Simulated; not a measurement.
# S on Mo(100): change of the work function, part 3 of 4

Wanted: Δφ(θ) for S/Mo(100), starting from the hollow site.

Plane-wave DFT, PBE, built-in PAW.

So far, work function, upper face (eV): step 2 (the clean slab) 3.83; step 3 (37 atoms, coverage 0.111 ML, cell 3x3) 3.94.

## (4) Adsorbate added, k-mesh 6×6×1, coverage 0.25 ML

System of this step: Mo16S (S/Mo(100)). The cell holds 17 atoms: 16 Mo and 1 S. Cell: a = 6.300 Å, b = 6.300 Å, c = 24.067 Å, α = 90.0°, β = 90.0°, γ = 90.0°. Vacuum lies along c.

Another coverage, to see how the dipoles act on each other as their distance changes.

input.yaml reads:

```yaml
crystal:
  lattice:
    - [6.3, 0.0, 0.0]
    - [0.0, 6.3, 0.0]
    - [0.0, 0.0, 24.0669552392]
  atoms:
    - { symbol: Mo, position: [0.25, 0.25, 0.3739567349] }
    - { symbol: Mo, position: [0.0, 0.0, 0.4393991635] }
    - { symbol: Mo, position: [0.25, 0.25, 0.507624322] }
    - { symbol: Mo, position: [0.0, 0.0, 0.5650418236] }
    - { symbol: Mo, position: [0.25, 0.75, 0.3739567349] }
    - { symbol: Mo, position: [0.0, 0.5, 0.4393991635] }
    - { symbol: Mo, position: [0.25, 0.75, 0.507624322] }
    - { symbol: Mo, position: [0.0, 0.5, 0.5650418236] }
    - { symbol: Mo, position: [0.75, 0.25, 0.3739567349] }
    - { symbol: Mo, position: [0.5, 0.0, 0.4393991635] }
    - { symbol: Mo, position: [0.75, 0.25, 0.507624322] }
    - { symbol: Mo, position: [0.5, 0.0, 0.5650418236] }
    - { symbol: Mo, position: [0.75, 0.75, 0.3739567349] }
    - { symbol: Mo, position: [0.5, 0.5, 0.4393991635] }
    - { symbol: Mo, position: [0.75, 0.75, 0.507624322] }
    - { symbol: Mo, position: [0.5, 0.5, 0.5650418236] }
    - { symbol: S, position: [0.25, 0.25, 0.6260432651] }
kpoints:
  mp_grid: { grid: [6, 6, 1] }
hamiltonian:
  xc: pbe
scf:
  occupations: { method: fermi_dirac, width: 0.1 }
  convergence: { dr2_threshold: 1.0e-08 }
efield:
  axis: 3
  dipole_correction: true
  ramp_position: 0.97
  ramp_width: 0.06
relax:
  f_tol: 0.02
  max_steps: 60
  constraints: [{ sites: [0, 1, 4, 5, 8, 9, 12, 13] }]
output:
  dos: { projected: true, e_range: [-8, 4] }
  write_potential: true
  write_density: true
  volumetric_format: npy
  elf: true
```

Started as:

```bash
> dft run input.yaml --threads 4 --pin off --max-ram 16384MiB --backend cpu --events-out ev --progress --plain --runs-dir out
```

Numbers of over 12 decimals in the logs are rounded to 6 here.

Output:

```text
[...]
Crystal: 17 atoms, lattice volume = 955.217 Å³
Basis set: ecut = 420 eV, 18709 PW (Γ), exchange–correlation on 90×90×324 points (8 copies of the dense FFT grid, shifted against one another)
Bands: 138, of which v1, the nominal top of the filled ones, is band 115 counted from 1 (114 counted from 0)
Symmetry: 8 space group operations
[...]
k-points: 10 of 36
[...]
SCF iter   1: F=—  HF=-80185.654130 eV  |F-HF|=—  |Δ(HF+E_count)|=         —  Δρ=8.45e-3  dr2=2.79e0  ethr=1.77e-3  p=-0.072 e·Å  D=-1.36e-2 V/Å  ΔV_dip=0.33 eV  dr2_dipole=3.21e-1  V_vac-E_F(+/−)=4.39/4.06 eV  ⟨swp⟩=8.9  Hψ=6713  notcnv=0
[...]
SCF iter  11: F=-80185.500677 eV  HF=-80185.500677 eV  |F-HF|=1.07e-8  |Δ(HF+E_count)|=   4.02e-8  Δρ=4.70e-7  dr2=2.59e-9  ethr=4.35e-12  p=-0.104 e·Å  D=-1.97e-2 V/Å  ΔV_dip=0.47 eV  dr2_dipole=8.44e-12  V_vac-E_F(+/−)=4.32/3.85 eV  ⟨swp⟩=12.1  Hψ=10047  notcnv=0
SCF 1 converged in 11 iterations: F = -80185.500677 eV  dr2 = 2.59e-9
[...]
relax step   1: F+E_penalty+E_count = -80185.50067657 eV  Δ(F+E_penalty+E_count) = +0.000e0 eV  max|allowed force component| = 1.849e0 eV/Å  Δτ_max = 0.0000 Å  (11 SCF iters, accepted)
[...]
SCF iter  10: F=-80185.844355 eV  HF=-80185.844355 eV  |F-HF|=1.56e-8  |Δ(HF+E_count)|=   3.26e-8  Δρ=4.86e-7  dr2=3.54e-9  ethr=4.35e-12  p=-0.052 e·Å  D=-9.80e-3 V/Å  ΔV_dip=0.24 eV  dr2_dipole=2.64e-10  V_vac-E_F(+/−)=4.09/3.85 eV  ⟨swp⟩=9.0  Hψ=10611  notcnv=0
SCF 2 converged in 10 iterations: F = -80185.844355 eV  dr2 = 3.54e-9
[...]
relax step   2: F+E_penalty+E_count = -80185.84435474 eV  Δ(F+E_penalty+E_count) = -3.437e-1 eV  max|allowed force component| = 7.139e-1 eV/Å  Δτ_max = 0.1948 Å  (10 SCF iters, accepted)
SCF iter   1: F=—  HF=-80185.929995 eV  |F-HF|=—  |Δ(HF+E_count)|=         —  Δρ=3.96e-3  dr2=5.71e-1  ethr=1.80e-3  p=-0.052 e·Å  D=-9.80e-3 V/Å  ΔV_dip=0.24 eV  dr2_dipole=1.19e-1  V_vac-E_F(+/−)=4.09/3.85 eV  ⟨swp⟩=4.2  Hψ=2758  notcnv=0
[...]
SCF iter  11: F=-80185.896657 eV  HF=-80185.896657 eV  |F-HF|=4.22e-10  |Δ(HF+E_count)|=   9.27e-9  Δρ=2.95e-7  dr2=2.24e-9  ethr=4.35e-12  p=-0.027 e·Å  D=-5.07e-3 V/Å  ΔV_dip=0.12 eV  dr2_dipole=5.78e-11  V_vac-E_F(+/−)=3.98/3.86 eV  ⟨swp⟩=10.2  Hψ=9095  notcnv=0
SCF 3 converged in 11 iterations: F = -80185.896657 eV  dr2 = 2.24e-9
relax step   3: F+E_penalty+E_count = -80185.89665692 eV  Δ(F+E_penalty+E_count) = -5.230e-2 eV  max|allowed force component| = 4.048e-1 eV/Å  Δτ_max = 0.1863 Å  (11 SCF iters, accepted)
[...]
relax step   4: F+E_penalty+E_count = -80185.91654391 eV  Δ(F+E_penalty+E_count) = -1.989e-2 eV  max|allowed force component| = 1.556e-1 eV/Å  Δτ_max = 0.0371 Å  (10 SCF iters, accepted)
[...]
relax step   5: F+E_penalty+E_count = -80185.91796512 eV  Δ(F+E_penalty+E_count) = -1.421e-3 eV  max|allowed force component| = 4.365e-2 eV/Å  Δτ_max = 0.0063 Å  (7 SCF iters, accepted)
[...]
relax step   6: F+E_penalty+E_count = -80185.91807720 eV  Δ(F+E_penalty+E_count) = -1.121e-4 eV  max|allowed force component| = 3.248e-2 eV/Å  Δτ_max = 0.0101 Å  (8 SCF iters, accepted)
SCF iter   1: F=—  HF=-80185.918105 eV  |F-HF|=—  |Δ(HF+E_count)|=         —  Δρ=3.35e-4  dr2=4.68e-3  ethr=1.24e-5  p=-0.029 e·Å  D=-5.49e-3 V/Å  ΔV_dip=0.13 eV  dr2_dipole=8.05e-4  V_vac-E_F(+/−)=3.99/3.86 eV  ⟨swp⟩=2.0  Hψ=2134  notcnv=0
[...]
SCF iter   8: F=-80185.918289 eV  HF=-80185.918289 eV  |F-HF|=4.95e-10  |Δ(HF+E_count)|=   1.14e-8  Δρ=3.55e-7  dr2=4.54e-9  ethr=4.35e-12  p=-0.029 e·Å  D=-5.50e-3 V/Å  ΔV_dip=0.13 eV  dr2_dipole=1.79e-10  V_vac-E_F(+/−)=3.99/3.86 eV  ⟨swp⟩=10.2  Hψ=9363  notcnv=0
SCF 7 converged in 8 iterations: F = -80185.918289 eV  dr2 = 4.54e-9
relax step   7: F+E_penalty+E_count = -80185.91828900 eV  Δ(F+E_penalty+E_count) = -2.118e-4 eV  max|allowed force component| = 1.921e-3 eV/Å  Δτ_max = 0.0042 Å  (8 SCF iters, accepted)
[...]
SCF converged after 8 iterations
Free energy (F): -80185.918289 eV
[...]
Internal energy: -80185.414340 eV  (E = F + TS)
E sigma→0 (E₀):  -80185.666315 eV
Entropy (-TS):   -0.503949 eV (-29.644 meV/atom)
Fermi energy:    2.879509 eV
Dipole field:    D = -0.005490 V/Å  (p = -0.028979 e·Å, saw-weighted, corrected)
Work function:   Φ+ = 3.9904 eV   Φ− = 3.8583 eV
[...]
--- Forces (eV/Å), atoms counted from 1 ---
  atom   1  Mo     0.00000000     0.00000000     1.81901217
  atom   2  Mo    -0.06593937    -0.06593937    -1.70784641
  atom   3  Mo    -0.00000000     0.00000000    -0.00038937
  atom   4  Mo     0.00026983     0.00026983    -0.00053934
  atom   5  Mo     0.00000000     0.00000000     1.75564490
  atom   6  Mo    -0.06593937     0.06593937    -1.70784641
  atom   7  Mo    -0.00000000     0.00000000    -0.00125682
  atom   8  Mo     0.00026983    -0.00026983    -0.00053934
  atom   9  Mo     0.00000000     0.00000000     1.75564490
  atom  10  Mo     0.06593937    -0.06593937    -1.70784641
  atom  11  Mo     0.00000000     0.00000000    -0.00125682
  atom  12  Mo    -0.00026983     0.00026983    -0.00053934
  atom  13  Mo     0.00000000     0.00000000     1.50488712
  atom  14  Mo     0.06593937     0.06593937    -1.70784641
  atom  15  Mo    -0.00000000     0.00000000    -0.00065709
  atom  16  Mo    -0.00026983    -0.00026983    -0.00053934
  atom  17  S      0.00000000     0.00000000     0.00192108
  max |Σ_I F_I| component: 7.11e-6 eV/Å
--- Band table (eV; the first three rows and the last of 10) ---
  k-point 0: bands = [... 111 lower, 2.5505, 2.5505, 2.8030, 2.9937, 3.3045, 3.4889, 3.4889, 3.6451, ... 19 higher]
  k-point 1: bands = [... 111 lower, 2.6216, 2.7450, 2.8968, 3.0004, 3.0758, 3.2882, 3.3447, 3.4644, ... 19 higher]
  k-point 2: bands = [... 111 lower, 2.5896, 2.6703, 2.7408, 2.7955, 3.0325, 3.1581, 3.2275, 3.3563, ... 19 higher]
  k-point 9: bands = [... 111 lower, 2.3055, 2.5001, 2.6960, 2.6960, 2.7096, 2.7151, 3.0688, 3.0688, ... 19 higher]
--- Relaxed structure (7 steps of the walk, 7 accepted, 0 SCFs on fresh bases) ---
  F+E_penalty+E_count = -80185.91828900 eV   max|allowed force component| = 1.921e-3 eV/Å
  atoms:
    - { symbol: Mo, position: [0.25, 0.25, 0.373957] }
    - { symbol: Mo, position: [0.0, 0.0, 0.439399] }
    - { symbol: Mo, position: [0.25, 0.25, 0.505692] }
    - { symbol: Mo, position: [-0.00331004, -0.00331004, 0.566512] }
    - { symbol: Mo, position: [0.25, 0.75, 0.373957] }
    - { symbol: Mo, position: [0.0, 0.5, 0.439399] }
    - { symbol: Mo, position: [0.25, 0.75, 0.506953] }
    - { symbol: Mo, position: [-0.00331004, 0.503310, 0.566512] }
    - { symbol: Mo, position: [0.75, 0.25, 0.373957] }
    - { symbol: Mo, position: [0.5, 0.0, 0.439399] }
    - { symbol: Mo, position: [0.75, 0.25, 0.506953] }
    - { symbol: Mo, position: [0.503310, -0.00331004, 0.566512] }
    - { symbol: Mo, position: [0.75, 0.75, 0.373957] }
    - { symbol: Mo, position: [0.5, 0.5, 0.439399] }
    - { symbol: Mo, position: [0.75, 0.75, 0.505316] }
    - { symbol: Mo, position: [0.503310, 0.503310, 0.566512] }
    - { symbol: S, position: [0.25, 0.25, 0.611448] }
```

Run time: 4.6 min. Hardware: 4 threads of Arm Neoverse V1, shared host; peak memory 3.3 GiB; 18 min of CPU time.

The steps of the relaxation:

| step | energy less that of the first step (eV) | largest force component (eV/Å) |
| --- | --- | --- |
| 1 | 0.0000 | 1.8494 |
| 2 | -0.3437 | 0.7139 |
| 3 | -0.3960 | 0.4048 |
| 4 | -0.4159 | 0.1556 |
| 5 | -0.4173 | 0.0437 |
| 6 | -0.4174 | 0.0325 |
| 7 | -0.4176 | 0.0019 |

The run keeps the 8 symmetry operations that it works with, so distortions that break them were not tested.

The atoms that moved most (Å):

| atom | dx | dy | dz | length |
| --- | --- | --- | --- | --- |
| S17 | 0.000 | 0.000 | -0.351 | 0.351 |
| Mo15 | 0.000 | 0.000 | -0.056 | 0.056 |
| Mo3 | 0.000 | 0.000 | -0.047 | 0.047 |
| Mo16 | 0.021 | 0.021 | 0.035 | 0.046 |
| Mo12 | 0.021 | -0.021 | 0.035 | 0.046 |
| Mo8 | -0.021 | 0.021 | 0.035 | 0.046 |
| Mo4 | -0.021 | -0.021 | 0.035 | 0.046 |
| Mo11 | 0.000 | 0.000 | -0.016 | 0.016 |

Final coordinates:

```cif
data_structure
_symmetry_space_group_name_H-M 'P 1'
_symmetry_Int_Tables_number 1
_cell_length_a 6.3000
_cell_length_b 6.3000
_cell_length_c 24.0670
_cell_angle_alpha 90.000
_cell_angle_beta 90.000
_cell_angle_gamma 90.000
_cell_volume 955.22
loop_
_atom_site_label
_atom_site_type_symbol
_atom_site_fract_x
_atom_site_fract_y
_atom_site_fract_z
_atom_site_occupancy
Mo1 Mo 0.25000 0.25000 0.37396 1
Mo2 Mo 0.00000 0.00000 0.43940 1
Mo3 Mo 0.25000 0.25000 0.50569 1
Mo4 Mo 0.99669 0.99669 0.56651 1
Mo5 Mo 0.25000 0.75000 0.37396 1
Mo6 Mo 0.00000 0.50000 0.43940 1
Mo7 Mo 0.25000 0.75000 0.50695 1
Mo8 Mo 0.99669 0.50331 0.56651 1
Mo9 Mo 0.75000 0.25000 0.37396 1
Mo10 Mo 0.50000 0.00000 0.43940 1
Mo11 Mo 0.75000 0.25000 0.50695 1
Mo12 Mo 0.50331 0.99669 0.56651 1
Mo13 Mo 0.75000 0.75000 0.37396 1
Mo14 Mo 0.50000 0.50000 0.43940 1
Mo15 Mo 0.75000 0.75000 0.50532 1
Mo16 Mo 0.50331 0.50331 0.56651 1
S17 S 0.25000 0.25000 0.61145 1
```

This step gave:

```
energy at zero smearing        : -80185.6663 eV
work function, upper face      : 3.990 eV
dipole along the normal        : -0.02898 e·Å
step between the vacuum levels : 0.1321 eV
```

The density of states has structure finer than the step of the table below, so its rows give means over 0.2 eV, whole bins alone (the curve runs from -8 to 1.59 eV). Peaks (eV: height): -3.07: 44.6, -2.80: 40.2, -0.69: 45.3, -0.57: 60.8, -0.30: 45.6, 1.26: 49.5, 1.41: 52.1.

Table of density of states by energy, zero at the Fermi level; means over each step:

| energy (eV) | density of states (states/eV a cell) |
| --- | --- |
| -6.4 | 0 |
| -6.2 | 0.0211 |
| -6.0 | 1.94 |
| -5.8 | 4.36 |
| -5.6 | 6.39 |
| -5.4 | 15.2 |
| -5.2 | 5.50 |
| -5.0 | 3.40 |
| -4.8 | 4.22 |
| -4.6 | 7.59 |
| -4.4 | 10.00 |
| -4.2 | 15.8 |
| -4.0 | 17.1 |
| -3.8 | 15.3 |
| -3.6 | 11.5 |
| -3.4 | 14.9 |
| -3.2 | 25.3 |
| -3.0 | 34.7 |
| -2.8 | 25.6 |
| -2.6 | 25.2 |
| -2.4 | 22.0 |
| -2.2 | 20.2 |
| -2.0 | 19.2 |
| -1.8 | 20.5 |
| -1.6 | 15.3 |
| -1.4 | 17.5 |
| -1.2 | 18.1 |
| -1.0 | 14.1 |
| -0.8 | 16.3 |
| -0.6 | 36.3 |
| -0.4 | 30.7 |
| -0.2 | 21.3 |
| 0.0 | 12.1 |
| 0.2 | 12.0 |
| 0.4 | 19.8 |
| 0.6 | 12.6 |
| 0.8 | 19.4 |
| 1.0 | 20.7 |
| 1.2 | 25.6 |
| 1.4 | 36.9 |

Projected DOS per atom over height of the atomic layer and energy from the Fermi level. Layers: Mo4 Mo4 Mo4 Mo4 S from below.

Values in states/eV, 22 rows by 5 columns, each cell a mean:
```
2.59 1.70 1.57 1.76 0.27
1.15 1.06 1.12 1.26 0.28
1.41 0.73 0.52 1.09 0.28
1.33 0.44 0.30 0.79 0.13
3.14 1.06 0.69 2.38 0.29
1.74 0.56 0.55 1.69 0.18
1.30 0.81 0.86 1.27 0.20
1.37 0.94 0.96 1.02 0.21
1.18 1.25 1.25 0.99 0.42
1.26 1.77 1.62 1.41 0.37
1.11 2.20 2.41 1.46 0.62
1.10 1.42 0.95 0.60 0.16
0.44 1.26 1.42 0.63 0.22
0.33 1.16 1.27 0.44 0.24
0.12 0.42 0.56 0.26 0.32
0.07 0.17 0.31 0.36 2.95
0.04 0.14 0.35 0.62 4.02
0.03 0.09 0.11 0.07 0.25
0.00 0.00 0.00 0.00 0.00
0.00 0.00 0.00 0.00 0.00
0.00 0.00 0.00 0.00 0.00
0.00 0.00 0.00 0.00 0.00
```
Columns: height of the atomic layer (Å) from 9 to 14.7 (not evenly spaced); rows upwards: energy from the Fermi level (eV) from -7.96 to 1.54.

Electrostatic potential energy in the ca plane at fractional y = 0.250, with atoms of Mo and S within 0.2 Å of it. With pseudopotentials it is smooth inside the atoms' cores, unlike the true potential.

Ten even steps from '0' (-67 eV) to '9' (7 eV), each cell a mean:
```
99999999999999999999999999999999999999999999
99999986679999976689999999999999999999999999
99999842147999741147999999999999999999999999
99998620016999610016999999999999999999999999
99998620016999610026999999999999999999999999
99999842147999741248999999999999999999999999
99999986679999986689999999999999999999999999
99999999999999999999999999999999999999999999
99999999999999999999999999999999999999999999
99999988889999988889999999999999999999999999
99999864468999864468997668999999999999999999
99999730026999620037884445899999999999999999
99998610015998500016874554899999999999999999
99999730026999620037884445899999999999999999
99999864468999864468997668999999999999999999
99999988889999988889999999999999999999999999
99999999999999999999999999999999999999999999
```
Columns run along c (16.0 Å, from fractional 0.26 to 0.92 of the cell; values clipped at the 3rd and 97th percentile), rows up along a (6.3 Å). Atoms in or near the plane, at fractional coordinates: Mo at (0.37, 0.25), Mo at (0.51, 0.25), Mo at (0.37, 0.75), Mo at (0.51, 0.75), S at (0.61, 0.25).

ELF in the ca plane at fractional y = 0.250, with atoms of Mo and S within 0.2 Å of it. It is the smooth field of the valence electrons, not physical close to the nuclei.

Ten even steps from '0' (0.00) to '9' (0.88), each cell a mean:
```
00122222234444432234433222100000000000000000
00111233333444323323443321000000000000000000
00001267763343367763344321000000000000000000
00000376674242376673234321000000000000000000
00000376674242376673234321000000000000000000
00001267763343367753344321000000000000000000
00111233333444323323443321000000000000000000
00122222234444432234433322100000000000000000
01122333344434543344333444310000000000000000
00111222223444321223346788642000000000000000
00001246643453345542368999973100000000000000
00000377773342377762387459985200000000000000
00000375574242374672385028985200000000000000
00000377773342377762387469985200000000000000
00001246543453345542368999863100000000000000
00111222223444321223346788642000000000000000
01122333344434543344333444310000000000000000
```
Columns run along c (16.0 Å, from fractional 0.26 to 0.92 of the cell), rows up along a (6.3 Å). Atoms in or near the plane, at fractional coordinates: Mo at (0.37, 0.25), Mo at (0.51, 0.25), Mo at (0.37, 0.75), Mo at (0.51, 0.75), S at (0.61, 0.25).

Valence density in the ca plane at fractional y = 0.250, with atoms of Mo and S within 0.2 Å of it. It is the smooth field of the valence electrons, not physical close to the nuclei.

Ten steps, logarithmic in the rise over the least value, from '0' (0.0 e/Å³) to '9' (6.5 e/Å³), each cell a mean:
```
00001223333333333333332211000000000000000000
00001245554333345543322110000000000000000000
00001478875333578874322100000000000000000000
00002589996333689985321100000000000000000000
00002589996333689985321100000000000000000000
00001478875333578874322100000000000000000000
00001245554333345543322110000000000000000000
00001223333333333333332211000000000000000000
00001123333333333333333221100000000000000000
00001234443333344443334443210000000000000000
00001367764333467764345555310000000000000000
00002489985333589985456555420000000000000000
00002589996333699985456446421000000000000000
00002489985333589985456555420000000000000000
00001357764333467754345554310000000000000000
00001234443333344433334443210000000000000000
00001123333333333333333221100000000000000000
```
Columns run along c (16.0 Å, from fractional 0.26 to 0.92 of the cell), rows up along a (6.3 Å). Atoms in or near the plane, at fractional coordinates: Mo at (0.37, 0.25), Mo at (0.51, 0.25), Mo at (0.37, 0.75), Mo at (0.51, 0.75), S at (0.61, 0.25).

The relaxation took 7 steps and lowered the energy by 0.42 eV; the largest force on the free atoms ends at 0.0019 eV/Å.

By hand: a sheet of dipoles makes a step −p/(ε₀A) in the electron's potential. With e/ε₀ = 180.95 V·Å, p = -0.02898 e·Å and A = 39.69 Å², that is −180.95 × (-0.02898) / 39.69 = +0.132 eV, and the two vacuum levels of the run differ by +0.132 eV.

The covered face has 3.99 eV, +0.16 eV against the clean one; the bare back face has moved by -0.00 eV, a measure of how thin the slab is.

## (5) The covered slab, k-mesh 6×6×1, coverage 0.5 ML

System of this step: Mo8S (S/Mo(100)). The cell holds 18 atoms: 16 Mo and 2 S. Cell: a = 6.300 Å, b = 6.300 Å, c = 24.067 Å, α = 90.0°, β = 90.0°, γ = 90.0°. Vacuum lies along c.

Another coverage, to see how the dipoles act on each other as their distance changes.

Changes to input.yaml since step 4:

```diff
@@ -23,2 +23,3 @@
     - { symbol: S, position: [0.25, 0.25, 0.6260432651] }
+    - { symbol: S, position: [0.75, 0.75, 0.6260432651] }
 kpoints:
```

Output:

```text
[...]
Crystal: 18 atoms, lattice volume = 955.217 Å³
Basis set: ecut = 420 eV, 18709 PW (Γ), exchange–correlation on 90×90×324 points (8 copies of the dense FFT grid, shifted against one another)
Bands: 142, of which v1, the nominal top of the filled ones, is band 118 counted from 1 (117 counted from 0)
Symmetry: 16 space group operations
[...]
- { symbol: Mo, position: [2.142667298196706e-18, 0.5, 0.567929] }
[...]
- { symbol: Mo, position: [0.75, 0.75, 0.373957] }
    - { symbol: Mo, position: [0.5, 0.5, 0.439399] }
    - { symbol: Mo, position: [0.75, 0.75, 0.503220] }
    - { symbol: Mo, position: [0.5, 0.5, 0.567929] }
    - { symbol: S, position: [0.25, 0.25, 0.611110] }
    - { symbol: S, position: [0.75, 0.75, 0.611110] }
[key lines of the parts left out:]
SCF converged after 7 iterations
Free energy (F): -81091.829597 eV
Fermi energy:    3.114526 eV
Dipole field:    D = -0.007556 V/Å  (p = -0.039886 e·Å, saw-weighted, corrected)
Work function:   Φ+ = 4.0463 eV   Φ− = 3.8644 eV
```

Wall time 3.6 min (4 threads); peak memory 3.3 GiB; 14 min of CPU time.

Relaxation path:

| step | energy less that of the first step (eV) | largest force component (eV/Å) |
| --- | --- | --- |
| 1 | 0.0000 | 2.0953 |
| 2 | -1.0317 | 1.0380 |
| 3 | -1.1871 | 0.2600 |
| 4 | -1.2027 | 0.0217 |
| 5 | -1.2028 | 0.0038 |

The run keeps the 16 symmetry operations that it works with, so distortions that break them were not tested.

The atoms that moved most (Å):

| atom | dx | dy | dz | length |
| --- | --- | --- | --- | --- |
| S18 | 0.000 | 0.000 | -0.359 | 0.359 |
| S17 | 0.000 | 0.000 | -0.359 | 0.359 |
| Mo3 | 0.000 | 0.000 | -0.106 | 0.106 |
| Mo15 | 0.000 | 0.000 | -0.106 | 0.106 |
| Mo12 | 0.000 | 0.000 | 0.069 | 0.069 |
| Mo16 | 0.000 | 0.000 | 0.069 | 0.069 |
| Mo8 | 0.000 | 0.000 | 0.069 | 0.069 |
| Mo4 | 0.000 | 0.000 | 0.069 | 0.069 |

The relaxed structure:

```xyz
18
Lattice="6.3000 0.0000 0.0000 0.0000 6.3000 0.0000 0.0000 0.0000 24.0670" Properties=species:S:1:pos:R:3
Mo    1.5750    1.5750    9.0000
Mo    0.0000    0.0000   10.5750
Mo    1.5750    1.5750   12.1110
Mo    0.0000    0.0000   13.6683
Mo    1.5750    4.7250    9.0000
Mo    0.0000    3.1500   10.5750
Mo    1.5750    4.7250   12.1779
Mo    0.0000    3.1500   13.6683
Mo    4.7250    1.5750    9.0000
Mo    3.1500    0.0000   10.5750
Mo    4.7250    1.5750   12.1779
Mo    3.1500    0.0000   13.6683
Mo    4.7250    4.7250    9.0000
Mo    3.1500    3.1500   10.5750
Mo    4.7250    4.7250   12.1110
Mo    3.1500    3.1500   13.6683
S     1.5750    1.5750   14.7076
S     4.7250    4.7250   14.7076
```

[end of part 3 of 4]

[Logs are printed without paths, hosts, clocks, repeated set-up lines and the standing remarks that a program may print on its own settings, such as how far it seeks lower states.]

[Hosts, paths, dates, database ids (printed as entryN), source tags and the programs' standing remarks are cut or masked in the printed files.]

[Maps of the electrostatic potential energy from the program leave out the sawtooth potential of an applied field or a dipole correction, so their vacuum need not be flat; planar profiles and work functions include it.]

[The density of states shown here was stored with 400 of the rows of the run's finer table, so its peaks can read low, often by over a quarter, or be missed, and its means over a window can be off by a tenth or more.]
